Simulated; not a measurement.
# Magnetoresistance across the layers: Cu(111) / 2 Ni(111) / 7 Cu(111) / 2 Ni(111) / Cu(111), part 3 of 3

Aim: conductance with parallel and antiparallel films against the spacer's thickness, first Cu(111) / 2 Ni(111) / 7 Cu(111) / 2 Ni(111) / Cu(111).

unnamed code; plane-wave DFT, PBE, PAW files, collinear spin; ballistic transport by layer matching (Landauer), zero bias; PAW set soft_1.

So far, junction conductance per cell (G₀): step 2 (parallel, 7-layer spacer) 0.482; step 3 (antiparallel, 7-layer spacer, alignment antiparallel) 0.447; step 6 (parallel, 8-layer spacer, spacer layers 8) 0.519; step 7 (antiparallel, 8-layer spacer, spacer layers 8, alignment antiparallel) 0.403. Also lead conductance per cell (G₀): step 2 0.789; step 6 0.789; step 7 0.788.

**10. Parallel, 9-layer spacer, spacer layers 9**

The spacer grows to 9 layers, parallel moments first.

This step: plane-wave DFT, PBE, PAW files, collinear spin; ballistic transport by layer matching (Landauer), zero bias; PAW set soft_1.

System of this step: Cu(111) / 2 Ni(111) / 9 Cu(111) / 2 Ni(111) / Cu(111). The cell holds 21 atoms: 17 Cu and 4 Ni. Cell: a = 2.556 Å, b = 2.556 Å, c = 43.215 Å, α = 90.0°, β = 90.0°, γ = 120.0°. It derives from Cu and Ni. Regions: lead, 8 atoms (8 Cu); films, 13 atoms (4 Ni and 9 Cu). The structure is stacked along c, and the current runs across the ab planes.

Contents of input.yaml:

```yaml
crystal:
  lattice:
    - [2.5561627297, 0.0, 0.0]
    - [-1.2780813649, 2.2137018601, 0.0]
    - [0.0, 0.0, 43.2145952384]
  atoms:
    - { symbol: Cu, position: [0.0, 0.0, 0.0241480699] }
    - { symbol: Cu, position: [0.3333333333, 0.6666666667, 0.0724442096] }
    - { symbol: Cu, position: [0.6666666667, 0.3333333333, 0.1207403493] }
    - { symbol: Cu, position: [0.0, 0.0, 0.169036489] }
    - { symbol: Ni, position: [0.3333333333, 0.6666666667, 0.215555262], spin: 1.0 }
    - { symbol: Ni, position: [0.6666666667, 0.3333333333, 0.2602966682], spin: 1.0 }
    - { symbol: Cu, position: [0.0, 0.0, 0.3068154412] }
    - { symbol: Cu, position: [0.3333333333, 0.6666666667, 0.3551115809] }
    - { symbol: Cu, position: [0.6666666667, 0.3333333333, 0.4034077206] }
    - { symbol: Cu, position: [0.0, 0.0, 0.4517038603] }
    - { symbol: Cu, position: [0.3333333333, 0.6666666667, 0.5] }
    - { symbol: Cu, position: [0.6666666667, 0.3333333333, 0.5482961397] }
    - { symbol: Cu, position: [0.0, 0.0, 0.5965922794] }
    - { symbol: Cu, position: [0.3333333333, 0.6666666667, 0.6448884191] }
    - { symbol: Cu, position: [0.6666666667, 0.3333333333, 0.6931845588] }
    - { symbol: Ni, position: [0.0, 0.0, 0.7397033318], spin: 1.0 }
    - { symbol: Ni, position: [0.3333333333, 0.6666666667, 0.784444738], spin: 1.0 }
    - { symbol: Cu, position: [0.6666666667, 0.3333333333, 0.830963511] }
    - { symbol: Cu, position: [0.0, 0.0, 0.8792596507] }
    - { symbol: Cu, position: [0.3333333333, 0.6666666667, 0.9275557904] }
    - { symbol: Cu, position: [0.6666666667, 0.3333333333, 0.9758519301] }
magnetization:
  spin_polarized: true
kpoints:
  mp_grid: { grid: [19, 19, 1] }
hamiltonian:
  xc: pbe
  pseudopotentials: { kind: paw, paw: { folder: soft_1 } }
scf:
  occupations: { method: fermi_dirac, width: 0.05 }
output:
  transmission:
    leads: [[0, 1]]
    kmesh: [28, 28]
    e_range: [-0.27, 0.27]
    de: 0.036
  write_potential: true
  write_density: true
  volumetric_format: npy
```

Command:

```
> dft run input.yaml --threads 8 --pin off --max-ram 15360MiB --backend cpu --events-out ev --progress --plain --runs-dir out
```

Numbers of over 12 decimals in the logs are rounded to 6 here.

Output:

```text
[...]
Crystal: 21 atoms, lattice volume = 244.533 Å³
Basis set: ecut = 420 eV, 4891 PW (Γ)
Bands: 240, of which v1, the nominal top of the filled ones, is band 198 counted from 1 (197 counted from 0)
Symmetry: 12 space group operations
[...]
k-points: 40 of 361
[...]
Starting moments: Σ|m| = 4 μB on 4 of 21 sites
[...]
points     : 80, standing for a mesh of 28 x 28
[...]
filled         : 26.8 meV over the level at which it is neutral
    channels       : 7.844388e-1 up, 7.844388e-1 down
[...]
slowest decay  : 0.0482 /Å at (0.0714, 0.0357)
  junction   : crystal 0 to crystal 0, 0.70 to 41.83 Å
    transmission   : 5.901064e-1 up, 3.432302e-1 down
[...]
resistance     : 4.8319e-4 Ω µm² beyond half of each lead's own
[key lines of the parts left out:]
SCF converged after 25 iterations
Magnetization: 1.8356 μB (198.4178 up, 196.5822 down)
Free energy (F): -135986.854805 eV
Fermi energy:    16.592672 eV
```

Run time: 3.7 min. Hardware: 8 threads of Intel Xeon at 2.70GHz, shared host; peak memory 4.7 GiB.

Numbers from this step:

| Quantity | Value |
| --- | --- |
| free energy | -135986.8548 eV |
| energy at zero smearing | -135986.7961 eV |
| absolute magnetization | 2.220 μB |
| step of the lead's potential | 5.8 meV |
| lead conductance per cell | 0.7881 G₀ |
| conductance of the junction | 6.61e14 S/m² |
| junction conductance per cell | 0.4827 G₀ |
| estimated errors of the junction's conductance | 0.1, 0, 2.8, 5.5, 0.8 % (energy step, band edges, k-mesh, leads' steps, distance from neutral) |
| area resistance that the stack adds (contact term taken off, spin by spin) | 0.4832 fΩ m² |

Per spin. The transmission, zone mean by energy, zero at the Fermi level:

```tsv
energy (eV)	T up	T down
-0.270	0.548	0.531
-0.234	0.573	0.552
-0.198	0.616	0.536
-0.162	0.632	0.546
-0.126	0.632	0.529
-0.090	0.576	0.478
-0.054	0.558	0.440
-0.018	0.561	0.345
0.018	0.590	0.343
0.054	0.625	0.392
0.090	0.625	0.419
0.126	0.622	0.481
0.162	0.617	0.507
0.198	0.621	0.484
0.234	0.633	0.490
0.270	0.623	0.506
```

The conductance of the junction is 6.6e14 S/m², 20 % over the 5.5e14 S/m² of the last finished run.

**11. Antiparallel, 9-layer spacer, spacer layers 9, alignment antiparallel**

The second film's moments are reversed.

input.yaml, as its differences from that of step 10:

```diff
@@ -21,4 +21,4 @@
     - { symbol: Cu, position: [0.6666666667, 0.3333333333, 0.6931845588] }
-    - { symbol: Ni, position: [0.0, 0.0, 0.7397033318], spin: 1.0 }
-    - { symbol: Ni, position: [0.3333333333, 0.6666666667, 0.784444738], spin: 1.0 }
+    - { symbol: Ni, position: [0.0, 0.0, 0.7397033318], spin: -1.0 }
+    - { symbol: Ni, position: [0.3333333333, 0.6666666667, 0.784444738], spin: -1.0 }
     - { symbol: Cu, position: [0.6666666667, 0.3333333333, 0.830963511] }
```

Output:

```text
[...]
Crystal: 21 atoms, lattice volume = 244.533 Å³
Basis set: ecut = 420 eV, 4891 PW (Γ)
Bands: 240, of which v1, the nominal top of the filled ones, is band 198 counted from 1 (197 counted from 0)
Symmetry: 6 space group operations
[...]
k-points: 40 of 361 (time reversal used)
[...]
Starting moments: Σ|m| = 4 μB on 4 of 21 sites
[...]
points     : 80, standing for a mesh of 28 x 28
[...]
filled         : 25.9 meV over the level at which it is neutral
    channels       : 7.844388e-1 up, 7.844388e-1 down
[...]
slowest decay  : 0.0482 /Å at (0.0714, 0.0357)
  junction   : crystal 0 to crystal 0, 0.70 to 41.83 Å
    transmission   : 4.661789e-1 up, 4.661712e-1 down
[...]
resistance     : 7.5430e-4 Ω µm² beyond half of each lead's own
[key lines of the parts left out:]
SCF converged after 27 iterations
Magnetization: 0.0000 μB (197.5000 up, 197.5000 down)
Free energy (F): -135986.854028 eV
Fermi energy:    16.593797 eV
```

The job ended after 5.6 min (8 threads; peak memory 4.9 GiB).

This step gave:

```
free energy                                                                : -135986.8540 eV
energy at zero smearing                                                    : -135986.7951 eV
absolute magnetization                                                     : 2.182 μB
step of the lead's potential                                               : 5.2 meV
lead conductance per cell                                                  : 0.7882 G₀
conductance of the junction                                                : 5.95e14 S/m²
junction conductance per cell                                              : 0.4345 G₀
estimated errors of the junction's conductance                             : 1.7, 0, 4.4, 6.3, 3.4 % (energy step, band edges, k-mesh, leads' steps, distance from neutral)
area resistance that the stack adds (contact term taken off, spin by spin) : 0.7543 fΩ m²
```

Per spin. The transmission, zone mean, T up = T down by energy, zero at the Fermi level:

```tsv
energy (eV)	transmission, zone mean, T up = T down
-0.270	0.474
-0.234	0.492
-0.198	0.494
-0.162	0.481
-0.126	0.462
-0.090	0.428
-0.054	0.399
-0.018	0.388
0.018	0.466
0.054	0.480
0.090	0.502
0.126	0.483
0.162	0.484
0.198	0.501
0.234	0.524
0.270	0.553
```

The conductance of the junction is 5.9e14 S/m², 10.0 % under the 6.6e14 S/m² of the last finished run.

**12. Cost and result by level**

Times are for 8 threads of Intel Xeon at 2.70GHz, shared host. Results by setting:

```tsv
no.	spacer layers	alignment	conductance of the junction (S/m²)	magnetization (μB)	time	memory (GiB)
1	7	parallel	6.60e14	1.851	3.7 min	4.7
2	7	antiparallel	6.12e14	-7.22e-6	5.5 min	4.8
3	8	parallel	7.11e14	1.836	3.5 min	4.7
4	8	antiparallel	5.52e14	-7.67e-7	5.3 min	4.9
5	9	parallel	6.61e14	1.836	3.7 min	4.7
6	9	antiparallel	5.95e14	1.29e-5	5.6 min	4.9
```

**13. Magnetoresistance, 9-layer spacer**

This step: plane-wave DFT, PBE, PAW files, collinear spin; ballistic transport by layer matching (Landauer), zero bias; (parallel - antiparallel) / antiparallel conductance; PAW set soft_1.

This step gave:

```
parallel          : 6.61e14
antiparallel      : 5.95e14
magnetoresistance : 11.11 %
```

Parallel films pass 0.661 and antiparallel ones 0.595×10¹⁵ S/m², a magnetoresistance of 11 %: one spin passes both films easily only when they are parallel.

**14. Coupling energy, 9-layer spacer**

This step: plane-wave DFT, PBE, PAW files, collinear spin; ballistic transport by layer matching (Landauer), zero bias; (E parallel - E antiparallel) / 2A, printed in mJ/m^2; PAW set soft_1.

This step gave:

```
E parallel less E antiparallel : -0.001037 eV
coupling of the two films      : -1.468 mJ/m²
```

The parallel state lies lower, by 1.0 meV per cell.

**15. Magnetoresistance against the spacer**

This step: plane-wave DFT, PBE, PAW files, collinear spin; ballistic transport by layer matching (Landauer), zero bias; against the spacer's thickness; PAW set soft_1.

Table of magnetoresistance by spacer:

```tsv
spacer (layers)	magnetoresistance (%)
7.000	7.96
8.000	28.7
9.000	11.1
```

**16. Coupling against the spacer**

Table of coupling of the two films by spacer:

```tsv
spacer (layers)	coupling of the two films (mJ/m²)
7.000	-3.58
8.000	-1.47
9.000	-1.47
```

**17. Summary of results**

```json
{
  "magnetoresistance, 7 spacer layers": "7.96 %",
  "magnetoresistance, 8 spacer layers": "28.7 %",
  "magnetoresistance, 9 spacer layers": "11.1 %",
  "E parallel less E antiparallel, 7 spacer layers": "-2.53 meV",
  "E parallel less E antiparallel, 8 spacer layers": "-1.04 meV",
  "E parallel less E antiparallel, 9 spacer layers": "-1.04 meV"
}
```

**Reading.** The ballistic magnetoresistance lies between 8.0 and 29 % over these spacers. The energy difference changes sign 0 times along the series. The cell repeats, so the films also couple across the lead, and with one k-point along the stack and this mesh differences under about 1 meV aren't converged. Interfaces are ideal and not relaxed. One magnetic start was tried for each arrangement, and the two spins conduct in parallel without mixing. Ni(111) is stretched by 2.6 % in plane to fit Cu(111), at its own atomic volume.

[Logs are printed without paths, hosts, clocks, repeated set-up lines and the standing remarks that a program may print on its own settings, such as how far it seeks lower states.]

[Hosts, paths, dates, database ids (printed as entryN), source tags and the programs' standing remarks are cut or masked in the printed files.]
